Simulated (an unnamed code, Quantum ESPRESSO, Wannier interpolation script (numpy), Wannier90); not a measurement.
# 2H PtSeTe monolayer: intrinsic spin Hall effect, part 2 of 3

How well does 2H PtSeTe monolayer turn a charge current into a spin current?

Quantum ESPRESSO and Wannier90; PBE, plane waves, spinors with spin–orbit coupling; Wannier interpolation.

So far. Step 4 (The state with spin–orbit coupling): The run, held to time reversal, converged; its Fermi energy lies at 1.62 eV on this program's zero.

## (8) Wannier90

Level of this step: PBE plane-wave DFT on spinors with spin-orbit coupling, PseudoDojo norm-conserving fully relativistic potentials; Wannier functions (Wannier90).

The subspace is chosen for smoothness across the zone with the frozen states kept; with no localisation steps the functions are the projections of the trial orbitals on that subspace.

Contents of w.win:

```
num_wann = 28
num_bands = 94
exclude_bands = 1-28
dis_win_max = 19.18
dis_froz_max = 3.91
dis_num_iter = 40
dis_conv_tol = 1e-7
dis_mix_ratio = 0.8
num_iter = 0
conv_tol = 1e-6
conv_window = 4
num_print_cycles = 50
guiding_centres = true
spinors = true
spn_formatted = true
write_u_matrices = true
begin projections
f=-0.000000,-0.000000,0.501364:s;d
f=0.333333,0.666667,0.589761:s;p
f=0.333333,0.666667,0.408875:s;p
end projections
begin unit_cell_cart
ang
 3.80165575 0.00000000 0.00000000
 -1.90082787 3.29233045 0.00000000
 0.00000000 0.00000000 16.43000000
end unit_cell_cart
begin atoms_frac
Pt -0.00000000 -0.00000000 0.50136419
Se 0.33333333 0.66666667 0.58976063
Te 0.33333333 0.66666667 0.40887518
end atoms_frac
mp_grid = 4 4 1
begin kpoints
 0.0000000000 0.0000000000 0.0000000000
 0.0000000000 0.2500000000 0.0000000000
 0.0000000000 0.5000000000 0.0000000000
 ... (the rest of the uniform mesh)
end kpoints
```

On the command line:

```
$ OMP_NUM_THREADS=1 mpirun -n 4 wannier90.x w > wannier90.out
```

What it wrote:

```text
[excerpt: banners, tables of k-points and intermediate centres left out]
                                    SYSTEM
                                    ------
                              Lattice Vectors (Ang)
                    a_1     3.801656   0.000000   0.000000
                    a_2    -1.900828   3.292330   0.000000
                    a_3     0.000000   0.000000  16.430000
                   Unit Cell Volume:     205.64292  (Ang^3)
                        Reciprocal-Space Vectors (Ang^-1)
                    b_1     1.652750   0.954215  -0.000000
                    b_2     0.000000   1.908431   0.000000
                    b_3     0.000000  -0.000000   0.382422
 *----------------------------------------------------------------------------*
 |   Site       Fractional Coordinate          Cartesian Coordinate (Ang)     |
 +----------------------------------------------------------------------------+
 | pt   1   0.00000   0.00000   0.50136   |    0.00000   0.00000   8.23741    |
 | se   1   0.33333   0.66667   0.58976   |   -0.00000   2.19489   9.68977    |
 | te   1   0.33333   0.66667   0.40888   |   -0.00000   2.19489   6.71782    |
 *----------------------------------------------------------------------------*
                                ------------
[... cut ...]
  WF centre and spread   10  (  0.000000, -0.046315,  8.225717 )     1.05507588
  WF centre and spread   11  (  0.000000,  0.046303,  8.225717 )     1.05507524
  WF centre and spread   12  (  0.000000,  0.046303,  8.225717 )     1.05507524
  WF centre and spread   13  ( -0.000017,  2.194897,  9.677161 )     1.11636614
  WF centre and spread   14  ( -0.000017,  2.194897,  9.677161 )     1.11636613
  WF centre and spread   15  ( -0.000001,  2.194888,  9.708757 )     1.97819115
  WF centre and spread   16  ( -0.000001,  2.194888,  9.708757 )     1.97819114
  WF centre and spread   17  (  0.000016,  2.213840,  9.611079 )     1.95346892
  WF centre and spread   18  (  0.000016,  2.213840,  9.611079 )     1.95346889
  WF centre and spread   19  ( -0.000001,  2.175072,  9.611081 )     1.95348778
  WF centre and spread   20  ( -0.000001,  2.175072,  9.611081 )     1.95348777
  WF centre and spread   21  ( -0.000018,  2.194897,  6.743114 )     1.48161197
  WF centre and spread   22  ( -0.000018,  2.194897,  6.743114 )     1.48161198
  WF centre and spread   23  ( -0.000002,  2.194888,  6.584253 )     2.39813055
  WF centre and spread   24  ( -0.000002,  2.194888,  6.584253 )     2.39813056
  WF centre and spread   25  (  0.000016,  2.199390,  6.743100 )     2.35070001
  WF centre and spread   26  (  0.000016,  2.199390,  6.743100 )     2.35070002
  WF centre and spread   27  ( -0.000001,  2.189923,  6.743098 )     2.35075498
  WF centre and spread   28  ( -0.000001,  2.189923,  6.743098 )     2.35075500
  Sum of centres and spreads ( -0.000060, 35.115729,229.462609 )    45.49063152
         Spreads (Ang^2)       Omega I      =    33.778809531
        ================       Omega D      =     0.026228218
                               Omega OD     =    11.685593914
    Final Spread (Ang^2)       Omega Total  =    45.490631664
 Writing checkpoint file w.chk... done
 *---------------------------------------------------------------------------*
 |                               PLOTTING                                    |
 *---------------------------------------------------------------------------*
 *===========================================================================*
 *===========================================================================*
 All done: wannier90 exiting
```

Hardware: 4 MPI ranks of Intel Xeon Platinum 8259CL at 2.50GHz (Skylake/Cascade Lake), shared host.

Wannier90's subspace iteration was stopped at its cap, which is common practice; the check of the interpolation is the first test of the model.

Numbers from this step:

| Quantity | Value |
| --- | --- |
| gauge-invariant spread | 33.78 Å² |
| diagonal spread | 0.02623 Å² |
| off-diagonal spread | 11.69 Å² |
| total spread | 45.49 Å² |

## (9) Check of the interpolation

Before any sum the model is held against the path.

Contents of w.win:

```
(the same file with)
geninterp = true
```

On the command line:

```
$ OMP_NUM_THREADS=1 postw90.x w > geninterp.out
```

What it wrote:

```text
[excerpt: banners, tables of k-points and intermediate centres left out]
                                    SYSTEM
                                    ------
                              Lattice Vectors (Ang)
                    a_1     3.801656   0.000000   0.000000
                    a_2    -1.900828   3.292330   0.000000
                    a_3     0.000000   0.000000  16.430000
                   Unit Cell Volume:     205.64292  (Ang^3)
                        Reciprocal-Space Vectors (Ang^-1)
                    b_1     1.652750   0.954215  -0.000000
                    b_2     0.000000   1.908431   0.000000
                    b_3     0.000000  -0.000000   0.382422
 *----------------------------------------------------------------------------*
 |   Site       Fractional Coordinate          Cartesian Coordinate (Ang)     |
 +----------------------------------------------------------------------------+
 | pt   1   0.00000   0.00000   0.50136   |    0.00000   0.00000   8.23741    |
 | se   1   0.33333   0.66667   0.58976   |   -0.00000   2.19489   9.68977    |
 | te   1   0.33333   0.66667   0.40888   |   -0.00000   2.19489   6.71782    |
 *----------------------------------------------------------------------------*
 *-------------------------------- POSTW90 -----------------------------------*
 |  Number of Wannier Functions               :                28             |
 |  Number of electrons per state             :                 1             |
 |  Scissor shift applied to conduction bands :             0.000             |
 |  Number of valence bands                   :       not defined             |
 |  Fermi energy (eV)                         :             0.000             |
 |  Output verbosity (1=low, 5=high)          :                 1             |
[... cut ...]
 *----------------------------------------------------------------------------*
 *----------------------------------------------------------------------------*
 *------------------------Generic Band Interpolation--------------------------*
 |  Compute Properties at given k-points      :                 T             |
 |  Calculate band gradients                  :                 F             |
 |  Write data into a single file             :                 T             |
 *----------------------------------------------------------------------------*
 *---------------------------------- K-MESH ----------------------------------*
 +----------------------------------------------------------------------------+
 |                    Distance to Nearest-Neighbour Shells                    |
 |                    ------------------------------------                    |
 |          Shell             Distance (Ang^-1)          Multiplicity         |
 |          -----             -----------------          ------------         |
 +----------------------------------------------------------------------------+
 | The b-vectors are chosen automatically                                     |
 | The following shells are used:                       1,  2                 |
 +----------------------------------------------------------------------------+
 |                        Shell   # Nearest-Neighbours                        |
 |                        -----   --------------------                        |
 |                          1               2                                 |
 |                          2               6                                 |
 +----------------------------------------------------------------------------+
 | Completeness relation is fully satisfied [Eq. (B1), PRB 56, 12847 (1997)]  |
 +----------------------------------------------------------------------------+
 |                  b_k Vectors (Ang^-1) and Weights (Ang^2)                  |
 |                  ----------------------------------------                  |
 |            No.         b_k(x)      b_k(y)      b_k(z)        w_b           |
 |            ---        --------------------------------     --------        |
 +----------------------------------------------------------------------------+
 |                           b_k Directions (Ang^-1)                          |
 |                           -----------------------                          |
 |            No.           x           y           z                         |
 |            ---        --------------------------------                     |
 +----------------------------------------------------------------------------+
 Reading restart information from file w.chk :
 written on   at 23:26:45 ... done
 *---------------------------------------------------------------------------*
 |                      Generic Band Interpolation routines                  |
 *---------------------------------------------------------------------------*
 |                                All done.                                  |
 *---------------------------------------------------------------------------*
 *===========================================================================*
 *===========================================================================*
 All done: postw90 exiting
```

Wannier model against the run's bands. Electronic bands along the path, in eV, zero at the Fermi level; # counts the bands kept:

```
  point    #15    #16    #17    #18    #19   #20   #21   #22
      Γ   0.23   0.23   0.40   0.40   0.91  0.91  1.42  1.42
halfway  -1.00  -0.93  -0.48  -0.46   0.06  0.12  1.07  1.11
      M  -2.25  -2.25  -1.66  -1.66   1.05  1.05  1.32  1.32
halfway  -2.53  -2.42  -1.63  -1.07   0.61  0.65  1.17  1.24
      K  -2.83  -2.78  -1.56  -0.83   0.12  0.25  1.17  1.32
halfway  -1.37  -1.15  -0.91  -0.68  -0.10  0.12  1.00  1.12
      Γ   0.23   0.23   0.40   0.40   0.91  0.91  1.42  1.42
```

The same for DFT:

```
point    #15    #16    #17    #18   #19   #20   #21   #22
    Γ   0.23   0.23   0.40   0.40  0.91  0.91  1.42  1.42
    M  -2.25  -2.25  -1.66  -1.66  1.05  1.05  1.32  1.32
    K  -2.84  -2.79  -1.54  -0.83  0.17  0.29  1.18  1.34
    Γ   0.23   0.23   0.40   0.40  0.91  0.91  1.42  1.42
```

Read from the output:

```
miss along the path near the Fermi energy, r.m.s.  : 0.0238 eV
miss along the path near the Fermi energy, largest : 0.099 eV
```

(Continued in part 3 of 3.)

[Logs and program files are shortened in this print: banners, set-up blocks, solver, clock and traceback lines can be left out without a mark of their own.]

[Logs are printed without paths, hosts, clocks, repeated set-up lines and the standing remarks that a program may print on its own settings, such as how far it seeks lower states.]

[Hosts, paths, dates, database ids (printed as entryN), source tags and the programs' standing remarks are cut or masked in the printed files.]

[Where a cell is said to come from a database of computed structures, the database is the Materials Project.]

[Lattice constants of own cells that a recipe calls measured were typed without a cited source.]

[This study's Quantum ESPRESSO runs used version 7.5.]
